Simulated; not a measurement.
**Phonons of Hf3AgN antiperovskite**

The plan: relax Hf3AgN antiperovskite, check its phonons, and, if the lattice is stable, compute its Eliashberg function and ρ(T).

Program: an electronic-structure code. Level of theory: DFT PBE, scalar-relativistic, plane waves, PAW. Results are calculated unless marked as measured.

Report form: the programs' logs are mostly left out.

The structure was built from a prototype and need not be the compound's stable phase.

## Step 1: The starting structure

Symmetry: Pm-3m, No. 221, cubic system. The conventional cell has a = 4.455 Å, b = 4.455 Å, c = 4.455 Å, α = 90.00°, β = 90.00°, γ = 90.00°. Ag has 12 Hf at 3.15 Å nearest. Nearest to Hf lie 2 N at 2.23 Å. Nearest to N lie 6 Hf at 2.23 Å. Farther neighbours and most contacts between anions are not listed.

Coordinates:

```cif
data_structure
_symmetry_space_group_name_H-M 'P 1'
_symmetry_Int_Tables_number 1
_cell_length_a 4.4554
_cell_length_b 4.4554
_cell_length_c 4.4554
_cell_angle_alpha 90.000
_cell_angle_beta 90.000
_cell_angle_gamma 90.000
_cell_volume 88.45
loop_
_atom_site_label
_atom_site_type_symbol
_atom_site_fract_x
_atom_site_fract_y
_atom_site_fract_z
_atom_site_occupancy
Ag1 Ag 0.00000 0.00000 0.00000 1
Hf2 Hf 0.50000 0.50000 0.00000 1
Hf3 Hf 0.50000 0.00000 0.50000 1
Hf4 Hf 0.00000 0.50000 0.50000 1
N5 N 0.50000 0.50000 0.50000 1
```

## Step 2: Relaxation

Lattice constant and positions set the bands and the force constants, so the cell is relaxed first.

input.yaml reads:

```yaml
crystal:
  lattice:
    - [4.45545, 0.0, 0.0]
    - [0.0, 4.45545, 0.0]
    - [0.0, 0.0, 4.45545]
  atoms:
    - { symbol: Ag, position: [0.0, 0.0, 0.0] }
    - { symbol: Hf, position: [0.5, 0.5, 0.0] }
    - { symbol: Hf, position: [0.5, 0.0, 0.5] }
    - { symbol: Hf, position: [0.0, 0.5, 0.5] }
    - { symbol: "N", position: [0.5, 0.5, 0.5] }
kpoints:
  mp_grid: { grid: [6, 6, 6] }
hamiltonian:
  xc: pbe
scf:
  occupations: { method: gaussian, width: 0.1 }
output:
  forces: true
  stress: true
  eigenvalues: true
relax:
  adjacent_minimum: "off"
  f_tol: 0.005
  max_steps: 80
  cell: { stress_tol: 0.05 }
```

On the command line:

```sh
$ dft run input.yaml --threads 4 --pin off --max-ram 16384MiB --backend cpu --events-out ev --progress --plain --runs-dir out
```

Elapsed: 10 s, on 4 threads of Arm Neoverse V1, shared host; peak memory 0.51 GiB.

Step by step:

```
step  energy less that of the first step (eV)  largest force component (eV/Å)  pressure (GPa)  volume (Å³)
   1                                   0.0000                          0.0000           -2.65        88.45
   2                                  -0.0024                          0.0000            2.90        85.40
   3                                  -0.0143                          0.0000           -0.08        86.97
   4                                  -0.0143                          0.0000            0.00        86.92
  5*                                  -0.0128                          0.0000           -0.01        86.92
```

Relaxation steps marked * repeat the geometry before them on a plane-wave basis chosen anew for their cell, so energy and pressure can jump there. Relaxation step 2 was tried and not accepted.

The run keeps the 48 symmetry operations that it works with, so distortions that break them were not tested.

```
conventional cell, symmetrised  before  after  change
                         a (Å)   4.455  4.430  -0.6 %
                         b (Å)   4.455  4.430  -0.6 %
                         c (Å)   4.455  4.430  -0.6 %
              volume (Å³/atom)   17.69  17.38  -1.7 %
```

The relaxed structure:

```xyz
5
Lattice="4.4297 0.0000 0.0000 0.0000 4.4297 0.0000 0.0000 0.0000 4.4297" Properties=species:S:1:pos:R:3 pbc="T T T"
Ag    0.0000    0.0000    0.0000
Hf    2.2149    2.2149    0.0000
Hf    2.2149    0.0000    2.2149
Hf    0.0000    2.2149    2.2149
N     2.2149    2.2149    2.2149
```

This step gave:

| Property | Result |
| --- | --- |
| pressure | -0.01390 GPa |
| volume per atom | 17.38 Å³ |
| metallic on mesh | yes |
| gap on the k-mesh | 0 eV |

The largest force is now zero by symmetry and the largest stress component 0.014 GPa, small enough for phonons.

## Step 3: Lattice stability: q 2×2×2, k 4×4×4

Before any scattering is computed, the phonons show whether the structure is a minimum.

input.yaml reads:

```yaml
crystal:
  lattice:
    - [4.4297148371, 0.0, 0.0]
    - [0.0, 4.4297148371, 0.0]
    - [0.0, 0.0, 4.4297148371]
  atoms:
    - { symbol: Ag, position: [0.0, 0.0, 0.0] }
    - { symbol: Hf, position: [0.5, 0.5, 0.0] }
    - { symbol: Hf, position: [0.5, 0.0, 0.5] }
    - { symbol: Hf, position: [0.0, 0.5, 0.5] }
    - { symbol: "N", position: [0.5, 0.5, 0.5] }
kpoints:
  mp_grid: { grid: [4, 4, 4] }
hamiltonian:
  xc: pbe
scf:
  occupations: { method: methfessel_paxton, width: 0.2 }
output:
  eigenvalues: true
phonons:
  method: dfpt
  qmesh: [2, 2, 2]
  temperatures: { t_max: 1000, t_step: 50 }
  qpath:
    path:
      - [[0.0, 0.0, 0.0], [0.0, 0.5, 0.0], [0.5, 0.5, 0.0], [0.0, 0.0, 0.0], [0.5, 0.5, 0.5], [0.0, 0.5, 0.0]]
      - [[0.5, 0.5, 0.5], [0.5, 0.5, 0.0]]
    npoints: 10
```

Run time: 2.4 min. Hardware: 4 threads; peak memory 0.89 GiB; 9 min of CPU time.

Numbers from this step:

```
share of imaginary modes in the plain interpolation between solved wavevectors : 0.0029
highest frequency, solved or plainly interpolated                              : 566.9 cm⁻¹
```

Solved on the 2×2×2 mesh alone; all other wavevectors are interpolated. The phonon branches at the labelled points (cm⁻¹):

```
    point  branch 1  branch 2  branch 3  branch 4  branch 12  branch 13  branch 14  branch 15
        Γ         0         0         0       105        158        566        566        566
  halfway        44        44        73       103        160        550        550        567
        X        81        81        82        82        166        533        533        567
  halfway        52        80        83        88        174        528        536        553
        M        -9        70        70       102        184        524        539        539
  halfway        51        60        91        93        166        539        551        552
        Γ         0         0         0       105        158        566        566        566
  halfway        58        58        80        93        168        539        539        539
        R       -19       -19       -19        81        190        509        509        509
  halfway        51        56        72        85        176        526        526        539
        X        81        81        82        82        166        533        533        567
jump to R       -19       -19       -19        81        190        509        509        509
  halfway       -15        53        53        84        185        517        524        524
        M        -9        70        70       102        184        524        539        539
```

Lowest modes at the softest wavevector of the mesh. Modes at q = (0.500, 0.500, 0.500), with each element's share of the kinetic energy (negative means imaginary):

```
mode  frequency (cm⁻¹)  Ag %  Hf %  N %
   1             -18.9     0   100    0
   2             -18.9     0   100    0
   3             -18.9     0   100    0
   4              81.4    62    38    0
   5              81.4    62    38    0
   6              81.4    62    38    0
```

Displacements in mode 3 (-18.9 cm⁻¹), the largest set to 1, in the home cell:
```
Ag1  0.00  0.00  0.00
Hf2  1.00 -0.46  0.00
Hf3  0.60  0.00  0.46
Hf4  0.00 -0.60 -1.00
N5   0.00  0.00  0.00
```

Displacements in mode 5 (81.4 cm⁻¹), the largest set to 1, in the home cell:
```
Ag1 1.00 0.00 0.00
Hf2 0.00 0.43 0.00
Hf3 0.00 0.00 0.43
Hf4 0.00 0.00 0.00
N5  0.00 0.00 0.00
```

Among the solved wavevectors the lowest mode, translations apart, is -18.9 cm⁻¹, imaginary.

## Step 4: Lattice stability: q 2×2×2, k 6×6×6

An imaginary mode on so few k-points may come from the sampling, so the phonons are repeated with another k mesh.

input.yaml: that of step 3 with these lines changed.

```diff
@@ -12,3 +12,3 @@
 kpoints:
-  mp_grid: { grid: [4, 4, 4] }
+  mp_grid: { grid: [6, 6, 6] }
 hamiltonian:
```

The mesh is denser.

Elapsed: 4.8 min, on 4 threads; peak memory 1.4 GiB.

Numbers from this step:

```
share of imaginary modes in the plain interpolation between solved wavevectors : 0.0036
highest frequency, solved or plainly interpolated                              : 561.2 cm⁻¹
```

Solved on the 2×2×2 mesh alone; all other wavevectors are interpolated. The phonon branches at the labelled points (cm⁻¹):

```
    point  branch 1  branch 2  branch 3  branch 4  branch 12  branch 13  branch 14  branch 15
        Γ         0         0         0       105        159        561        561        561
  halfway        44        44        70       103        158        548        548        559
        X        81        81        83        83        163        534        534        556
  halfway        51        73        75        88        175        528        538        550
        M        -9        60        60       102        188        521        543        543
  halfway        50        60        86        90        166        538        549        549
        Γ         0         0         0       105        159        561        561        561
  halfway        56        56        74        91        170        539        539        539
        R       -26       -26       -26        87        198        519        519        519
  halfway        48        48        66        84        181        529        529        541
        X        81        81        83        83        163        534        534        556
jump to R       -26       -26       -26        87        198        519        519        519
  halfway       -20        43        43        87        191        520        531        531
        M        -9        60        60       102        188        521        543        543
```

Lowest modes at the softest wavevector of the mesh. The modes at q = (0.500, 0.500, 0.500) (shares of kinetic energy by element, %) (negative means imaginary):

```
mode  frequency (cm⁻¹)  Ag %  Hf %  N %
   1             -26.3     0   100    0
   2             -26.3     0   100    0
   3             -26.3     0   100    0
   4              86.6    69    31    0
   5              86.6    69    31    0
   6              86.6    69    31    0
```

Displacements in mode 2 (-26.3 cm⁻¹), the largest set to 1, in the home cell:
```
Ag1  0.00  0.00  0.00
Hf2  1.00 -0.11  0.00
Hf3  0.14  0.00  0.11
Hf4  0.00 -0.14 -1.00
N5   0.00  0.00  0.00
```

Displacements in mode 4 (86.6 cm⁻¹), the largest set to 1, in the home cell:
```
Ag1 1.00 0.00 0.00
Hf2 0.00 0.37 0.00
Hf3 0.00 0.00 0.37
Hf4 0.00 0.00 0.00
N5  0.00 0.00 0.00
```

The modes has structure finer than the step of the table below, so its rows give means over 25 cm⁻¹, whole bins alone (the curve runs from -33.3 to 588 cm⁻¹). Peaks (cm⁻¹: height): Ag 103.4: 0.0751; Hf 87.8: 0.0761, 142.5: 0.118; N 537.3: 0.0993.

Phonopy on the run's constants, 13x13x13 mesh, Gaussian sigma 4.4 cm⁻¹. Table of modes by wavenumber; means over each step; values in 1/cm⁻¹/cell:

```
wavenumber (cm⁻¹)       Ag       Hf        N
                0   3.3e-5  0.00310   2.5e-6
               25   7.5e-4   0.0136   6.7e-5
               50  0.00612   0.0446   2.3e-4
               75   0.0217   0.0543   2.7e-4
              100   0.0611   0.0627   2.5e-4
              125   0.0286   0.0802  0.00102
              150  0.00181   0.0628  0.00158
              175   5.3e-6   0.0279   4.7e-4
              200        0  0.00509   3.9e-5
              225        0   1.6e-7        0
              250        0        0        0
              275        0        0        0
              300        0        0        0
              325        0        0        0
              350        0        0        0
              375        0        0        0
              400        0        0        0
              425        0        0        0
              450        0        0        0
              475        0        0        0
              500        0   1.0e-5   3.0e-4
              525        0  0.00201   0.0516
              550        0  0.00185   0.0629
              575        0   5.5e-5  0.00145
```

No LO-TO term; unit eigenvectors of the mass-weighted matrix. The modes at Γ (shares of kinetic energy by element, %):

```
mode  frequency (cm⁻¹)  symmetry  Ag %  Hf %  N %
   1               0.0       T1u    16    81    2
   2               0.0       T1u    16    81    2
   3               0.0       T1u    16    81    2
   4             105.1       T1u    83    16    0
   5             105.1       T1u    83    16    0
   6             105.1       T1u    83    16    0
   7             118.2       T2u     0   100    0
   8             118.2       T2u     0   100    0
   9             118.2       T2u     0   100    0
  10             159.0       T1u     0    97    3
  11             159.0       T1u     0    97    3
  12             159.0       T1u     0    97    3
  13             561.2       T1u     0     6   94
  14             561.2       T1u     0     6   94
  15             561.2       T1u     0     6   94
```

Displacements in mode 4 (105.1 cm⁻¹), the largest set to 1:
```
Ag1  0.00 -0.12  1.00
Hf2  0.00  0.02 -0.23
Hf3  0.00  0.03 -0.18
Hf4  0.00  0.02 -0.18
N5   0.00  0.02 -0.18
```

Displacements in mode 13 (561.2 cm⁻¹), the largest set to 1:
```
Ag1  0.00  0.00  0.00
Hf2  0.00  0.00 -0.07
Hf3  0.00 -0.01  0.00
Hf4  0.04  0.00  0.00
N5  -0.60  0.08  1.00
```

Among the solved wavevectors the lowest mode, translations apart, is -26.3 cm⁻¹, imaginary.

## Step 5: Lattice stability: Fermi–Dirac smearing of 0.3 eV

The phonons are repeated on the same meshes with a wide Fermi–Dirac smearing, to see whether the soft mode comes from sharp features of the Fermi surface.

input.yaml: that of step 4 with these lines changed.

```diff
@@ -16,3 +16,3 @@
 scf:
-  occupations: { method: methfessel_paxton, width: 0.2 }
+  occupations: { method: fermi_dirac, width: 0.3 }
 output:
```

Run time: 5.1 min. Hardware: 4 threads; peak memory 1.4 GiB; 20 min of CPU time.

This step gave:

```
share of imaginary modes in the plain interpolation between solved wavevectors : 0.0142
highest frequency, solved or plainly interpolated                              : 548.7 cm⁻¹
```

Solved on the 2×2×2 mesh alone; all other wavevectors are interpolated. The phonon branches at the labelled points (cm⁻¹):

```
    point  branch 1  branch 2  branch 3  branch 4  branch 12  branch 13  branch 14  branch 15
        Γ         0         0         0       106        155        544        544        544
  halfway        41        41        71       103        158        537        537        546
        X        78        78        81        81        165        530        530        549
  halfway        43        80        81        83        178        522        533        542
        M       -26        72        72        97        192        514        536        536
  halfway        47        56        87        92        167        530        539        540
        Γ         0         0         0       106        155        544        544        544
  halfway        52        52        72        96        174        533        533        533
        R       -31       -31       -31        95        210        524        524        524
  halfway        41        45        63        92        186        526        526        536
        X        78        78        81        81        165        530        530        549
jump to R       -31       -31       -31        95        210        524        524        524
  halfway       -29        42        42        94        199        519        530        530
        M       -26        72        72        97        192        514        536        536
```

Lowest modes at the softest wavevector of the mesh. Modes at q = (0.500, 0.500, 0.500), with each element's share of the kinetic energy (negative means imaginary):

```
mode  frequency (cm⁻¹)  Ag %  Hf %  N %
   1             -31.2     0   100    0
   2             -31.2     0   100    0
   3             -31.2     0   100    0
   4              95.3    80    20    0
   5              95.3    80    20    0
   6              95.3    80    20    0
```

Among the solved wavevectors the lowest mode, translations apart, is -31.2 cm⁻¹, imaginary.

Between step 4 and this run (occupations Fermi-Dirac and smearing width 0.3 eV) the value for the highest frequency, solved or plainly interpolated moves from 561 cm⁻¹ to 549 cm⁻¹ (-2 %).

## Step 6: Summary of results

```yaml
phonon_run_of_the_rows_without_a_label_of_their_own: PBE, q 2×2×2, k 6×6×6
softest_mode_on_the_q_mesh: -26.3 cm⁻¹ at q = (0.5, 0.5, 0.5)
highest_frequency_solved_or_plainly_interpolated: 561 cm⁻¹
```

The lattice is dynamically unstable at this level: a mode at q = (0.5, 0.5, 0.5) is imaginary, 26.3i cm⁻¹, so no harmonic coupling constant or resistivity is defined for this structure. These meshes are coarse, and single modes of a metal can move by tens of cm⁻¹ with the k mesh. The mode is weak and these meshes are coarse, so a denser k mesh or another smearing could remove it. Spin–orbit coupling, left out here, matters for Hf. The phonon runs are not spin-polarised. The structure was built by hand as an ordered model, and its stability against other phases was not tested.

[Logs are printed without paths, hosts, clocks, repeated set-up lines and the standing remarks that a program may print on its own settings, such as how far it seeks lower states.]

[Hosts, paths, dates, database ids (printed as entryN), source tags and the programs' standing remarks are cut or masked in the printed files.]
